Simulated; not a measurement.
## 1T-BiSBr monolayer: dipole of the cell against applied field, fitted and tested on a withheld row

System: 1T-BiSBr monolayer, 1 Br, 1 Bi and 1 S in the cell. Cell as run: a = 3.989, b = 3.989, c = 21.334 Å, angles 90.0, 90.0, 120.0°, 3 atoms. From the study “1T-BiSBr monolayer in a perpendicular field”.

Method: plane-wave DFT, LDA, built-in PAW (set soft_1); response to a field along the normal, atoms held; PAW set soft_1. The program's warnings: xc potential rough in thin density. Semilocal functionals give gaps that are too small, and excitons are not included. The field series itself is without spin-orbit coupling.

The table, with one value held back:

```csv
applied field (V/Å),dipole of the cell (e·Å)
-0.05,?
0,-0.0039
0.05,0.0153
0.1,0.0346
0.2,0.0730
0.3,0.1114
```

Q: Fit the rows given and predict the dipole of the cell at applied field = -0.05 V/Å.

**Law.** In a weak field the induced dipole is proportional to the field, so the points should lie on a straight line whose intercept is the permanent dipole. In symbols, p = c0 + c1 F, with dipole of the cell in e·Å.

**Fit.** Least squares on 5 rows: the means are 0.13 for F and 0.04608 for the value; the sums about the means are Sxx = 0.058 and Sxy = 0.022293. So c1 = Sxy/Sxx = 0.384362 and c0 = 0.04608 − c1 × 0.13 = -0.0038871.

```csv
applied field (V/Å),computed,fit,computed − fit
0,-0.0039,-0.00389,-0.00001
0.05,0.0153,0.01533,-0.00003
0.1,0.0346,0.03455,0.00005
0.2,0.0730,0.07299,0.00001
0.3,0.1114,0.11142,-0.00002
```

The slope, 0.384 e Å²/V, is the response of the cell; times 14.40 eV Å it is a polarisability volume α of 5.53 Å³. Over the cell's area of 13.78 Å², 4πα/A = 5.05 Å, which in a slab model is d (1 − 1/ε).

**Prediction.** At applied field = -0.05 V/Å the law predicts -0.02311 e·Å. The computed value is -0.0231 e·Å, within one unit of its last digit of the prediction. The row lies beyond the fitted rows, so this is an extrapolation. The miss is of the size of the rounding of the printed values.

Wall times in the study that this comes from, which may hold more runs than are used here (LDA, BiSBr, 3 atoms, k-mesh 12×12×1, cutoff 420 eV), all on 4 threads of Arm Neoverse V2, shared host:

| run | runs | wall time |
| --- | --- | --- |
| SCF, bands and DOS | 2 | 8.6 s each |
| SCF and bands | 4 | 5 s each |

[Logs are printed without paths, hosts, clocks, repeated set-up lines and the standing remarks that a program may print on its own settings, such as how far it seeks lower states.]

[Hosts, paths, dates, database ids (printed as entryN), source tags and the programs' standing remarks are cut or masked in the printed files.]

[Maps of the electrostatic potential energy from the program leave out the sawtooth potential of an applied field or a dipole correction, so their vacuum need not be flat; planar profiles and work functions include it.]
